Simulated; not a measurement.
## Zr8CN7 (random rock-salt alloy of ZrC and ZrN): pressure against volume, fitted and tested on a withheld row

System: Zr8CN7 (random rock-salt alloy of ZrC and ZrN), 32 Zr, 28 N and 4 C in the cell. Rock-salt ZrC, 2 x 2 x 2 conventional cells, 28 of 32 C sites given to N at random (x = 0.875), lattice by Vegard's rule (a = 4.592 A); displaced by a Gaussian of 0.02 A. From the study “Random rock-salt alloy of ZrC and ZrN: a scan of the volume by script”.

Method: Kohn-Sham DFT, LDA, PAW set soft_1, plane waves. With the ions carried along unrelaxed the modulus tends to lie above the relaxed one.

The atoms were relaxed once at the start and then carried along with the cell. A modulus read from these rows is that of clamped ions, which lies above the relaxed one where the sites aren't fixed by symmetry.

Computed values, one withheld:

```
volume (Å³/atom)  pressure (GPa)
          11.015           19.27
          11.378               ?
          11.741           -0.88
          12.104           -8.74
          12.468          -15.42
          12.831          -21.08
          13.194          -25.88
```

**Question.** Choose a law, fit it, and give the withheld pressure (volume = 11.378 Å³/atom).

**Law.** The bulk modulus is B = −dP/d ln V, and it changes with volume, so the pressure is fitted as a parabola in u = ln(V/12.104). In symbols, P = c0 + c1 u + c2 u², with pressure in GPa.

**Fit.** Least squares on 6 rows gives c0 = -8.7285, c1 = -245.042 and c2 = 546.204.

```
volume (Å³/atom)          u  computed      fit  computed − fit
          11.015  -0.094278     19.27   19.228           0.042
          11.741  -0.030449     -0.88   -0.761          -0.119
          12.104          0     -8.74   -8.729          -0.011
          12.468   0.029629    -15.42  -15.509           0.089
          12.831   0.058328    -21.08  -21.163           0.083
          13.194   0.086226    -25.88  -25.797          -0.083
```

At V = 12.104, where u = 0, the slope gives B = −dP/d ln V = 245 GPa. The fit crosses zero pressure at u = -0.0332, V = 11.71 Å³/atom.

Shape and fractional positions are held, so this modulus can lie above that of a cell free to relax.

**Prediction.** At volume = 11.378 Å³/atom, u = -0.061854, so the law predicts 8.518 GPa. The computed value is 8.38 GPa, 0.138 below the prediction (1.6 % of it). The row lies between fitted rows, so this is an interpolation. The miss is 1.7 times the rms residual of the fit, 0.080.

Wall times in the study that this comes from, which may hold more runs than are used here (single point, LDA, Zr8CN7, 64 atoms, k-mesh 2×2×2, cutoff 420 eV): 7 runs, 39 to 51 s each, on 4 threads of Arm Neoverse V2, shared host.

[Logs are printed without paths, hosts, clocks, repeated set-up lines and the standing remarks that a program may print on its own settings, such as how far it seeks lower states.]

[Hosts, paths, dates, database ids (printed as entryN), source tags and the programs' standing remarks are cut or masked in the printed files.]

[Scripts of this kind were picked in part by their result: those with far moves, changed bonds, near-zero gaps or large misses at database cells are mostly left out.]
